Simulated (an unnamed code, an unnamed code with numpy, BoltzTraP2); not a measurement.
**Strain and the band edges of RbZnBr3 (invented, started as perovskite)**

Aim: how do the band edges of RbZnBr3 (invented, started as perovskite) move and split under small strains? The cell was relaxed beforehand at this level; its volume lies 10.7 % under that of the starting entry.

Method: DFT PBEsol, scalar-relativistic, plane waves, PAW, in the unnamed code.

Report form: the programs' logs are mostly left out.

### Step 1. The starting structure

Symmetry: Pm-3m, No. 221, cubic system. The conventional cell has a = 5.201 Å, b = 5.201 Å, c = 5.201 Å, α = 90.00°, β = 90.00°, γ = 90.00°. Nearest to Rb lie 12 Br at 3.68 Å. Nearest to Zn lie 6 Br at 2.60 Å. Nearest to Br lie 2 Zn at 2.60 Å and 4 Rb at 3.68 Å. Farther neighbours and most contacts between anions are not listed.

### Step 2. Tight relaxation

The runs that follow take small differences, which need a base closer to rest than an ordinary relaxation gives.

Contents of input.yaml:

```yaml
crystal:
  lattice:
    - [5.2006808633, 0.0, 0.0]
    - [0.0, 5.2006808633, 0.0]
    - [0.0, 0.0, 5.2006808633]
  atoms:
    - { symbol: Rb, position: [0.0, 0.0, 0.0] }
    - { symbol: Zn, position: [0.5, 0.5, 0.5] }
    - { symbol: Br, position: [0.5, 0.5, 0.0] }
    - { symbol: Br, position: [0.5, 0.0, 0.5] }
    - { symbol: Br, position: [0.0, 0.5, 0.5] }
kpoints:
  mp_grid: { grid: [8, 8, 8] }
hamiltonian:
  xc: pbesol
scf:
  occupations: { method: gaussian, width: 0.01 }
output:
  forces: true
  stress: true
  eigenvalues: true
relax:
  adjacent_minimum: "off"
  f_tol: 0.001
  max_steps: 60
  cell: { stress_tol: 0.01 }
```

On the command line:

```bash
> dft run input.yaml --threads 4 --pin off --max-ram 9216MiB --backend cpu --events-out ev --progress --plain --runs-dir out
```

Run time: 4.7 s. Hardware: 4 threads of Intel Xeon Platinum 8488C (Sapphire Rapids), shared host; peak memory 0.57 GiB; 18 s of CPU time.

Little changed from the start: no atom moved by 0.005 Å and no cell edge by 0.1 %.

This step gave:

| Item | Value |
| --- | --- |
| free energy | -14713.0823 eV |
| pressure | -0.007037 GPa |
| energy per atom | -2942.6165 eV |
| volume per atom | 28.11 Å³ |
| VBM k | -0.5, -0.5, -0.5 |
| CBM k | 0, 0, 0 |
| gap on the ground-state mesh | 0.1546 eV |
| direct gap on the ground-state mesh | 0.6532 eV |

### Step 3. Curvature at the band edges

Central differences along 13 directions give the curvature at each extremum. Two step lengths are used, which the caption names.

Contents of input.yaml:

```yaml
crystal:
  lattice:
    - [5.1993760199, 0.0, 0.0]
    - [0.0, 5.1993760199, 0.0]
    - [0.0, 0.0, 5.1993760199]
  atoms:
    - { symbol: Rb, position: [0.0, 0.0, 0.0] }
    - { symbol: Zn, position: [0.5, 0.5, 0.5] }
    - { symbol: Br, position: [0.5, 0.5, 0.0] }
    - { symbol: Br, position: [0.5, 0.0, 0.5] }
    - { symbol: Br, position: [0.0, 0.5, 0.5] }
kpoints:
  mp_grid: { grid: [8, 8, 8] }
hamiltonian:
  xc: pbesol
scf:
  occupations: { method: gaussian, width: 0.01 }
  n_extra_bands: 11
output:
  eigenvalues: true
  eigenstates:
    kpoints:
      - [0.0, 0.0, 0.0]
      - [0.006620051, 0.0, 0.0]
      - [0.0, 0.006620051, 0.0]
      - [0.0, 0.0, 0.006620051]
      - [0.004681083, 0.004681083, 0.0]
      - [0.004681083, -0.004681083, 0.0]
      - [0.004681083, 0.0, 0.004681083]
      - [0.004681083, 0.0, -0.004681083]
      [... 98 more points cut here ...]
checkpoint:
  read: start.run
  write: ck
  compress: false
  write_wavefunctions: false
  write_every: 100000
```

The job ended after 4 s (4 threads; peak memory 0.59 GiB; 15 s of CPU time).

Numbers from this step:

| Item | Value |
| --- | --- |
| gap | 0.1545 eV |
| gap on the ground-state mesh | 0.1545 eV |
| least direct gap at the extrema | 0.6532 eV |

Principal masses from central differences at 0.008 and 0.03 1/Å; none where several bands meet, where no mass tensor could be fitted or where the gap at the point is too small for a parabola. Band extrema:

| band | point | k1 | k2 | k3 | valleys in the zone | degeneracy | E - E_VBM (eV) | direct gap there (eV) | m1 (m_e) | m2 (m_e) | m3 (m_e) | DOS mass of one valley (m_e) | conductivity mass (m_e) | non-parabolicity (1/eV) |
| --- | --- | --- | --- | --- | --- | --- | --- | --- | --- | --- | --- | --- | --- | --- |
| conduction | Γ | 0 | 0 | 0 | 1 | 1 | 0.1545 | 0.6532 | 0.0997 | 0.0997 | 0.0997 | 0.0997 | 0.0997 | 1.2 |
| valence | R | -0.5 | -0.5 | -0.5 | 1 | 3 | 0 | 5.03 | - | - | - | - | - | - |

The refined gap is 0.154 eV, within a few meV of the value on the ground-state mesh. The valence top is threefold here, which spin–orbit coupling would split.

### Step 4. Strained cell: uniform, +0.5 %

Uniform scaling of the cell gives the volume potentials and the stiffness against it.

The cell differs from the one that the last finished run ended in (a 5.199 → 5.225 Å, b 5.199 → 5.225 Å, c 5.199 → 5.225 Å).

Contents of input.yaml:

```yaml
crystal:
  lattice:
    - [5.2253729, 0.0, 0.0]
    - [0.0, 5.2253729, 0.0]
    - [0.0, 0.0, 5.2253729]
  atoms:
    - { symbol: Rb, position: [0.0, 0.0, 0.0] }
    - { symbol: Zn, position: [0.5, 0.5, 0.5] }
    - { symbol: Br, position: [0.5, 0.5, 0.0] }
    - { symbol: Br, position: [0.5, 0.0, 0.5] }
    - { symbol: Br, position: [0.0, 0.5, 0.5] }
kpoints:
  mp_grid: { grid: [6, 6, 6] }
hamiltonian:
  xc: pbesol
scf:
  occupations: { method: gaussian, width: 0.01 }
  n_extra_bands: 9
output:
  forces: true
  stress: true
  eigenvalues: true
  eigenstates: { kpoints: [[0.0, 0.0, 0.0], [0.5, 0.5, 0.5]] }
  write_potential: true
  volumetric_format: npy
```

Wall time 1.4 s (4 threads); peak memory 0.53 GiB.

From the run's Fermi level; bands 1 to 21 are filled. Levels at the listed points:

| k1 | k2 | k3 | band 19 (eV) | band 20 (eV) | band 21 (eV) | band 22 (eV) | band 23 (eV) | band 24 (eV) |
| --- | --- | --- | --- | --- | --- | --- | --- | --- |
| 0 | 0 | 0 | -0.5535 | -0.5535 | -0.5535 | 0.0615 | 4.463 | 5.729 |
| 0.5 | 0.5 | 0.5 | -0.0623 | -0.0623 | -0.0623 | 4.954 | 4.954 | 4.954 |

The pressure is -0.49 GPa.

The run ends at a pressure of -0.49 GPa.

### Step 5. Strained cell: uniform, -0.5 %

The same strain reversed: the difference of the two runs gives the linear term.

The cell differs from the one that the last finished run ended in (a 5.225 → 5.173 Å, b 5.225 → 5.173 Å, c 5.225 → 5.173 Å).

input.yaml: that of step 4 with these lines changed.

```diff
@@ -2,5 +2,5 @@
   lattice:
-    - [5.2253729, 0.0, 0.0]
-    - [0.0, 5.2253729, 0.0]
-    - [0.0, 0.0, 5.2253729]
+    - [5.1733791398, 0.0, 0.0]
+    - [0.0, 5.1733791398, 0.0]
+    - [0.0, 0.0, 5.1733791398]
   atoms:
```

The job ended after 1.4 s (4 threads; peak memory 0.53 GiB).

From the run's Fermi level; bands 1 to 21 are filled. Levels at the listed points:

| k1 | k2 | k3 | band 19 (eV) | band 20 (eV) | band 21 (eV) | band 22 (eV) | band 23 (eV) | band 24 (eV) |
| --- | --- | --- | --- | --- | --- | --- | --- | --- |
| 0 | 0 | 0 | -0.5985 | -0.5985 | -0.5985 | 0.0916 | 4.468 | 5.638 |
| 0.5 | 0.5 | 0.5 | -0.0922 | -0.0922 | -0.0922 | 4.95 | 4.95 | 4.95 |

The pressure is 0.51 GPa.

The run ends at a pressure of 0.51 GPa.

### Step 6. Strained cell: along z, +0.5 %

A stretch along z lowers the symmetry: it can split degenerate edges and shift valleys on the z axis against those on x and y.

The cell differs from the one that the last finished run ended in (a 5.173 → 5.199 Å, b 5.173 → 5.199 Å, c 5.173 → 5.225 Å).

input.yaml: that of step 5 with these lines changed.

```diff
@@ -2,5 +2,5 @@
   lattice:
-    - [5.1733791398, 0.0, 0.0]
-    - [0.0, 5.1733791398, 0.0]
-    - [0.0, 0.0, 5.1733791398]
+    - [5.1993760199, 0.0, 0.0]
+    - [0.0, 5.1993760199, 0.0]
+    - [0.0, 0.0, 5.2253729]
   atoms:
```

Elapsed: 2.4 s, on 4 threads; peak memory 0.56 GiB.

From the run's Fermi level; bands 1 to 21 are filled. Levels at the listed points:

| k1 | k2 | k3 | band 19 (eV) | band 20 (eV) | band 21 (eV) | band 22 (eV) | band 23 (eV) | band 24 (eV) |
| --- | --- | --- | --- | --- | --- | --- | --- | --- |
| 0 | 0 | 0 | -0.5742 | -0.5742 | -0.5674 | 0.0681 | 4.461 | 5.688 |
| 0.5 | 0.5 | 0.5 | -0.0797 | -0.0797 | -0.0681 | 4.918 | 4.965 | 4.965 |

The run ends at a pressure of -0.17 GPa.

### Step 7. Strained cell: along z, -0.5 %

The cell differs from the one that the last finished run ended in (c 5.225 → 5.173 Å).

input.yaml: that of step 6 with these lines changed.

```diff
@@ -4,3 +4,3 @@
     - [0.0, 5.1993760199, 0.0]
-    - [0.0, 0.0, 5.2253729]
+    - [0.0, 0.0, 5.1733791398]
   atoms:
```

It took 2.4 s on 4 threads; peak memory 0.57 GiB; 8.3 s of CPU time.

From the run's Fermi level; bands 1 to 21 are filled. Levels at the listed points:

| k1 | k2 | k3 | band 19 (eV) | band 20 (eV) | band 21 (eV) | band 22 (eV) | band 23 (eV) | band 24 (eV) |
| --- | --- | --- | --- | --- | --- | --- | --- | --- |
| 0 | 0 | 0 | -0.5899 | -0.583 | -0.583 | 0.0798 | 4.464 | 5.659 |
| 0.5 | 0.5 | 0.5 | -0.092 | -0.0802 | -0.0802 | 4.933 | 4.933 | 4.982 |

The run ends at a pressure of 0.16 GPa.

### Step 8. Strained cell: shear along [111], +0.5 %

A shear along [111] gives the trigonal potential and C44.

The cell differs from the one that the last finished run ended in (c 5.173 → 5.200 Å, α 90.0 → 89.4°, β 90.0 → 89.4°, γ 90.0 → 89.4°).

input.yaml: that of step 7 with these lines changed.

```diff
@@ -2,5 +2,5 @@
   lattice:
-    - [5.1993760199, 0.0, 0.0]
-    - [0.0, 5.1993760199, 0.0]
-    - [0.0, 0.0, 5.1733791398]
+    - [5.1993760199, 0.0259968801, 0.0259968801]
+    - [0.0259968801, 5.1993760199, 0.0259968801]
+    - [0.0259968801, 0.0259968801, 5.1993760199]
   atoms:
```

It took 1.9 s on 4 threads; peak memory 0.52 GiB; 6.7 s of CPU time.

From the run's Fermi level; bands 1 to 21 are filled. Levels at the listed points:

| k1 | k2 | k3 | band 19 (eV) | band 20 (eV) | band 21 (eV) | band 22 (eV) | band 23 (eV) | band 24 (eV) |
| --- | --- | --- | --- | --- | --- | --- | --- | --- |
| 0 | 0 | 0 | -0.6288 | -0.5511 | -0.5511 | 0.0721 | 4.462 | 5.679 |
| 0.5 | 0.5 | 0.5 | -0.0862 | -0.0726 | -0.0726 | 4.917 | 4.917 | 5.01 |

The run ends at a pressure of 0.00 GPa.

### Step 9. Strained cell: shear along [111], -0.5 %

The opposite sign, so that central differences cancel the even orders.

The cell differs from the one that the last finished run ended in (α 89.4 → 90.6°, β 89.4 → 90.6°, γ 89.4 → 90.6°).

input.yaml: that of step 8 with these lines changed.

```diff
@@ -2,5 +2,5 @@
   lattice:
-    - [5.1993760199, 0.0259968801, 0.0259968801]
-    - [0.0259968801, 5.1993760199, 0.0259968801]
-    - [0.0259968801, 0.0259968801, 5.1993760199]
+    - [5.1993760199, -0.0259968801, -0.0259968801]
+    - [-0.0259968801, 5.1993760199, -0.0259968801]
+    - [-0.0259968801, -0.0259968801, 5.1993760199]
   atoms:
```

Run time: 1.9 s. Hardware: 4 threads; peak memory 0.55 GiB; 6.8 s of CPU time.

From the run's Fermi level; bands 1 to 21 are filled. Levels at the listed points:

| k1 | k2 | k3 | band 19 (eV) | band 20 (eV) | band 21 (eV) | band 22 (eV) | band 23 (eV) | band 24 (eV) |
| --- | --- | --- | --- | --- | --- | --- | --- | --- |
| 0 | 0 | 0 | -0.5986 | -0.5986 | -0.5299 | 0.0729 | 4.462 | 5.68 |
| 0.5 | 0.5 | 0.5 | -0.078 | -0.078 | -0.0729 | 4.886 | 4.981 | 4.981 |

The run ends at a pressure of 0.00 GPa.

### Step 10. Deformation potentials

Levels of different cells share no zero. Differences between bands need none; single edges are taken against the potential at the nuclei and a deep semicore band.

This step: DFT PBEsol, scalar-relativistic, plane waves, PAW (unnamed code with numpy post-processing).

This step gave:

| Quantity | Value |
| --- | --- |
| bulk modulus | 33.5 GPa |
| conduction volume potential | -1.615 eV, from the deepest semicore band |
| valence volume potential | 0.386 eV, from the deepest semicore band |
| C11 | 54.8 GPa |
| C12 | 22.9 GPa |
| C44 | 17.6 GPa |
| effective acoustic potentials | 1.61 eV, electrons, as the scattering model takes them: the volume part, with a shear part where a uniaxial potential or b and d were obtained; below cubic symmetry the r.m.s. over the strain directions that were run, each counted once |
| volume deformation potential of the gap | -2 eV, dE_gap/dlnV |
| pressure coefficient of the gap | 59.7 meV/GPa |

Central differences at +-0.005; hydro per unit volume strain; trig: xy = yz = xz; mean over a degenerate set; potential at the nuclei: smooth potential under a Gaussian of 0.2 Å, mean over atoms; neither reference gives absolute potentials. Deformation, by row:

| strain | band | point | kx (Å⁻¹) | ky (Å⁻¹) | kz (Å⁻¹) | dE/d(strain), from the electrostatic potential at the nuclei (eV) | the same from the deepest semicore band (eV) | lowest branch less the mean (eV) | highest branch less the mean (eV) |
| --- | --- | --- | --- | --- | --- | --- | --- | --- | --- |
| hydro | conduction | Γ | 0 | 0 | 0 | -2.995 | -1.615 | - | - |
| hydro | valence | R | -0.604 | -0.604 | -0.604 | -0.995 | 0.386 | 0 | 0 |
| zz | conduction | Γ | 0 | 0 | 0 | -2.999 | -1.616 | - | - |
| zz | valence | R | -0.604 | -0.604 | -0.604 | -0.996 | 0.387 | -0.781 | 1.561 |
| trig | conduction | Γ | 0 | 0 | 0 | 0.003 | 0.003 | - | - |
| trig | valence | R | -0.604 | -0.604 | -0.604 | -0.007 | -0.007 | -1.253 | 0.626 |

One per cent more volume, by uniform scaling, moves the gap of 0.15 eV by -20 meV.

### Step 11. What came out

| Property | Result |
| --- | --- |
| bulk modulus | 33.5 GPa |
| conduction volume potential | -1.615 eV, from the deepest semicore band |
| valence volume potential | 0.386 eV, from the deepest semicore band |
| C11 | 54.8 GPa |
| C12 | 22.9 GPa |
| C44 | 17.6 GPa |
| effective acoustic potentials | 1.61 eV, electrons, as the scattering model takes them: the volume part, with a shear part where a uniaxial potential or b and d were obtained; below cubic symmetry the r.m.s. over the strain directions that were run, each counted once |
| volume deformation potential of the gap | -2 eV, dE_gap/dlnV |
| pressure coefficient of the gap | 59.7 meV/GPa |

**Reading.** The gap changes by -2.00 eV per unit of uniform volume strain, and by 60 meV per GPa of hydrostatic pressure. Uniform shrinking of the cell opens the gap. Differences between bands need no reference. Shifts of a single edge depend on the reference, and neither one used here is absolute. Spin–orbit coupling is left out, which can shift and split bands of the heavier elements. The structure was built on a prototype and is not known to exist; its stability against other structures was not tested.

[Launcher and loader lines and one remark on files are left out of these logs.]

[Logs are printed without paths, hosts, clocks, repeated set-up lines and the standing remarks that a program may print on its own settings, such as how far it seeks lower states.]

[Hosts, paths, dates, database ids (printed as entryN), source tags and the programs' standing remarks are cut or masked in the printed files.]
